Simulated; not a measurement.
# HfSeS (1T monolayer (Janus)): the gap up the ladder of methods, part 2 of 2

What gap does each level of theory give for HfSeS (1T monolayer (Janus)), and in what time?

Density functionals, hybrids and G0W0, plane waves, PAW. Known limits of the many-body steps: finite bands, screening cutoff and k mesh; no spin-orbit coupling in G0W0; screening cutoff under 40 eV in some runs; crude mesh.

So far. Step 5 (PBE0 on the 6×6×1 mesh): Over mesh and listed points the gap is 2.266 eV, from k = Γ to k = (0.500, 0.000, 0.000). The least direct gap found is 3.151 eV, at k = Γ. PBE0 against HSE06: 2.266 − 1.600 = +0.666 eV, with the same mesh, files and cutoff, and both edges at the same k points. Step 6 (G0W0@PBE, 6×6×1 mesh, 677 empty bands, screening to 90 …): Over 6 of 7 irreducible mesh points the G0W0 gap is 1.892 eV, from k = Γ to k = (0.000, -0.500, 0.000).

In doubt: masses and optical values from hybrid runs of this build are listed as unsure (step 7), which bears on the screening that GW takes from such a start.

## 7. G0W0@HSE06, 6×6×1 mesh, 314 empty bands, screening to 54 eV, PAW set soft_1 files

This step: G0W0 on HSE06, plane waves, PAW; PAW set soft_1.

input.yaml

```yaml
crystal:
  lattice:
    - [3.7179336026, 0.0, 0.0]
    - [-1.8589668013, 3.2198249494, 0.0]
    - [0.0, 0.0, 29.2]
  atoms:
    - { symbol: Hf, position: [0.0, 0.0, 0.5040334804] }
    - { symbol: S, position: [0.3333333333, 0.6666666667, 0.5515380749] }
    - { symbol: Se, position: [0.6666666667, 0.3333333333, 0.4484619251] }
  periodic: [true, true, false]
kpoints:
  mp_grid: { grid: [6, 6, 1] }
hamiltonian:
  xc: hse06
  pseudopotentials: { kind: paw, paw: { folder: soft_1 } }
scf:
  occupations: { method: fixed }
gw:
  n_empty_bands: 314
  ecut_chi: 54.0
  qp_bands: [v2, c2]
  qp_kpoints: band_edges
  screening: { model: contour_deformation }
```

Run with:

```bash
$ dft run input.yaml --threads 4 --pin off --max-ram 17510MiB --backend cpu --events-out ev --progress --plain --runs-dir out
```

Numbers of over 12 decimals in the logs are rounded to 6 here.

Output:

```text
[...]
Crystal: 3 atoms, lattice volume = 349.556 Å³
Basis set: ecut = 420 eV, 6865 PW (Γ)
Bands: 29, of which v1, the nominal top of the filled ones, is band 24 counted from 1 (23 counted from 0)
Symmetry: 6 space group operations
[...]
k-points: 7 of 36 (time reversal used)
[...]
1    25     -4.0706    -9.9589    -3.8576   -14.4111  0.7689    -3.4670    -3.4760  root
     1    26     -3.0990   -10.7482    -4.1894   -15.5421  0.7519    -2.4856    -2.4945  root
[...]
6    23     -8.7532   -17.6383     2.3745   -15.0963  0.7393    -8.9216    -8.9208  root
     6    24     -8.5930   -17.7499     2.1503   -15.4695  0.7384    -8.7237    -8.7232  root
     6    25     -3.1367    -9.7316    -4.3975   -14.6787  0.7582    -2.5791    -2.5871  root
     6    26     -2.5058   -10.6103    -4.3295   -15.5335  0.7457    -1.8999    -1.9121  root
[key lines of the parts left out:]
Free energy (F): -22100.323764 eV
Fermi energy:    -6.390275 eV
```

The job ended after 6.2 min (4 threads of Arm Neoverse V2, shared host; peak memory 5.1 GiB).

Numbers from this step:

```yaml
bands_summed: 338
plane_waves_in_the_screening_matrix: 299
g0w0_gap_over_the_corrected_points: 2.276 eV
k_of_the_valence_top: 0, 0, 0
k_of_the_conduction_bottom: 0, -0.5, 0
starting_gap_on_the_mesh: 1.600 eV
z_at_the_valence_top: 0.7730
z_at_the_conduction_bottom: 0.7741
least_direct_g0w0_gap_over_the_corrected_points: 3.185 eV
```

Over 6 of 7 irreducible mesh points the G0W0 gap is 2.276 eV, from k = Γ to k = (0.000, -0.500, 0.000). The HSE06 gap of this run on the mesh is 1.600 eV. The two states that bound the G0W0 gap lie that far apart at the start, so the correction of the gap is 2.276 − 1.600 = +0.676 eV. G0W0@HSE06 against G0W0@PBE with 338 bands (a further run, in the table below): 2.276 − 1.794 = +0.482 eV, with the same mesh, files and cutoffs, and both edges at the same k points.

## 8. All levels together

Each gap is the least one over the points named; times are wall times on shared hosts, not benchmarks. A G0W0 time includes the run's own self-consistent start. Runs with listed points see these and the mesh alone, so an edge that moves elsewhere is missed. Rows marked * are further runs, not shown as steps, whose inputs differ from the G0W0 step on the same start in the columns given; solver thresholds can differ too. Symmetry makes (0.500, 0.000, 0.000) and (0.000, -0.500, 0.000) one point.

```csv
level,mesh,"files, cutoff","bands summed, screening",points,gap (eV),valence top,conduction bottom,least direct gap (eV),time
PBE,6×6×1,"soft_1 PAW, 420 eV",-,mesh and path,0.853,Γ,"(0.500, 0.000, 0.000)",1.620,5 s
PBE+SOC,9×9×1,"soft_1 PAW, 420 eV",-,mesh and path,0.735,Γ,"(0.500, 0.000, 0.000)",1.468,42 s
HSE06,6×6×1,"soft_1 PAW, 420 eV",-,mesh and listed points,1.600,Γ,"(0.500, 0.000, 0.000)",2.482,68 s
PBE0,6×6×1,"soft_1 PAW, 420 eV",-,mesh and listed points,2.266,Γ,"(0.500, 0.000, 0.000)",3.151,73 s
G0W0@PBE*,6×6×1,"soft_1 PAW, 420 eV","135, 27 eV",6 of 7 irreducible mesh points,1.762,Γ,"(0.000, -0.500, 0.000)",2.663,28 s
G0W0@PBE*,6×6×1,"soft_1 PAW, 420 eV","338, 54 eV",6 of 7 irreducible mesh points,1.794,Γ,"(0.000, -0.500, 0.000)",2.666,2.3 min
G0W0@PBE,6×6×1,"soft_1 PAW, 420 eV","701, 90 eV",6 of 7 irreducible mesh points,1.892,Γ,"(0.000, -0.500, 0.000)",2.755,12 min
G0W0@PBE*,9×9×1,"soft_1 PAW, 420 eV","338, 54 eV",8 of 12 irreducible mesh points,1.896,Γ,"(0.000, 0.444, 0.000)",2.745,8.4 min
G0W0@PBE*,3×3×1,"soft_1 PAW, 420 eV","338, 54 eV",all 3 irreducible mesh points,1.545,Γ,"(0.000, 0.333, 0.000)",2.265,36 s
G0W0@HSE06,6×6×1,"soft_1 PAW, 420 eV","338, 54 eV",6 of 7 irreducible mesh points,2.276,Γ,"(0.000, -0.500, 0.000)",3.185,6.2 min
```

## 9. What came out

| Quantity | Value |
| --- | --- |
| PBE, over mesh and path | 0.853 eV |
| PBE+SOC, over mesh and path | 0.735 eV |
| HSE06, over mesh and listed points | 1.600 eV |
| PBE0, over mesh and listed points | 2.266 eV |
| G0W0@PBE (701 bands, 6×6×1), over 6 of 7 irreducible mesh points | 1.892 eV |
| G0W0@HSE06, over 6 of 7 irreducible mesh points | 2.276 eV |
| known limits | finite bands, screening cutoff and k mesh; no spin-orbit coupling in G0W0; screening cutoff under 40 eV in some runs; crude mesh |

In words: The rows run from 0.735 eV (PBE+SOC) to 2.276 eV (G0W0@HSE06). They differ in mesh, bands and screening cutoff of G0W0 and the points over which the gap was sought as well as in level, so only pairs that share these are like for like. HSE06 against PBE: 1.600 − 0.853 = +0.747 eV, with the same mesh, files and cutoff, and both edges at the same k points. PBE0 against HSE06: 2.266 − 1.600 = +0.666 eV, with the same mesh, files and cutoff, and both edges at the same k points. G0W0@HSE06 against G0W0@PBE with 338 bands: 2.276 − 1.794 = +0.482 eV, with the same mesh, files and cutoffs, and both edges at the same k points. G0W0@PBE (701 bands, 6×6×1) moves the gap of its own start on the mesh by 1.892 − 0.854 = +1.038 eV, between the same two levels. Both edges that PBE shows over mesh and path lie at k points where levels were corrected. Levels at other points were not corrected, so a lower G0W0 gap elsewhere in the zone is not ruled out. G0W0@HSE06 moves the gap of its own start on the mesh by 2.276 − 1.600 = +0.676 eV, between the same two levels. Both edges that HSE06 shows over mesh and listed points lie at k points where levels were corrected. Levels at other points were not corrected, so a lower G0W0 gap elsewhere in the zone is not ruled out. What spin-orbit coupling does to the G0W0 levels was not computed, so no sum with the G0W0 gap is formed. For G0W0@PBE: from 135 bands and 27 eV to 701 bands and 90 eV the gap moves by 1.892 − 1.762 = +0.130 eV (rung by rung 1.762, 1.794, 1.892 eV); bands and screening cutoff rise together, so their parts are not told apart. A line in one over the bands through the two highest rungs gives 1.892 + (1.892 − 1.794) × 338 / (701 − 338) = 1.983 eV, and through the pair below 1.794 + (1.794 − 1.762) × 135 / (338 − 135) = 1.815 eV. The two differ by 0.168 eV, not under the 0.030 eV asked, so the law does not hold well over these rungs and the limit is not known. The other G0W0 rows are shown at one basis each (338 bands), so their distance from the limit is not known here. With the 9×9×1 mesh in place of the 6×6×1 mesh and all else as in the G0W0@PBE row with 338 bands, the gap differs by 1.896 − 1.794 = +0.102 eV, and that of the start by 0.881 − 0.854 = +0.027 eV; an edge lies at another k point, so this need not be the shift of one pair of states. With the 3×3×1 mesh in place of the 6×6×1 mesh and all else as in the G0W0@PBE row with 338 bands, the gap differs by 1.545 − 1.794 = −0.249 eV, and that of the start by 0.937 − 0.854 = +0.083 eV; an edge lies at another k point, so this need not be the shift of one pair of states. For the further run with 338 bands on the 6×6×1 mesh, the program warns: eigensolver not converged. For the further run with 338 bands on the 9×9×1 mesh, the program warns: eigensolver not converged. For the further run with 338 bands on the 3×3×1 mesh, the program warns: eigensolver not converged. The G0W0 runs are scalar-relativistic. G0W0 is shown with one set of atomic data (soft_1 PAW), so the error from the files is not known here. A screening cutoff under 40 eV is crude: G0W0@PBE with 135 bands at 27 eV. The 3×3×1 mesh is crude for this cell: the images of its supercell lie only 11 Å apart. Failed or unusable runs of this series, left out of the table: G0W0@PBE (6×6×1 mesh, soft_1 PAW files, 420 eV, 1245 empty bands) reached its time limit after 25 min.

[Paths, hosts, dates, memory and timing lines, banners, echoed tables and standing remarks are left out of the program output.]

[Logs are printed without paths, hosts, clocks, repeated set-up lines and the standing remarks that a program may print on its own settings, such as how far it seeks lower states.]

[Runs of the session that timed out or met a known fault of the program may be left out.]

[Cells called generated may have been cut or substituted from an entry of the Crystallography Open Database or the Materials Project.]

[Hosts, paths, dates, database ids (printed as entryN), source tags and the programs' standing remarks are cut or masked in the printed files.]
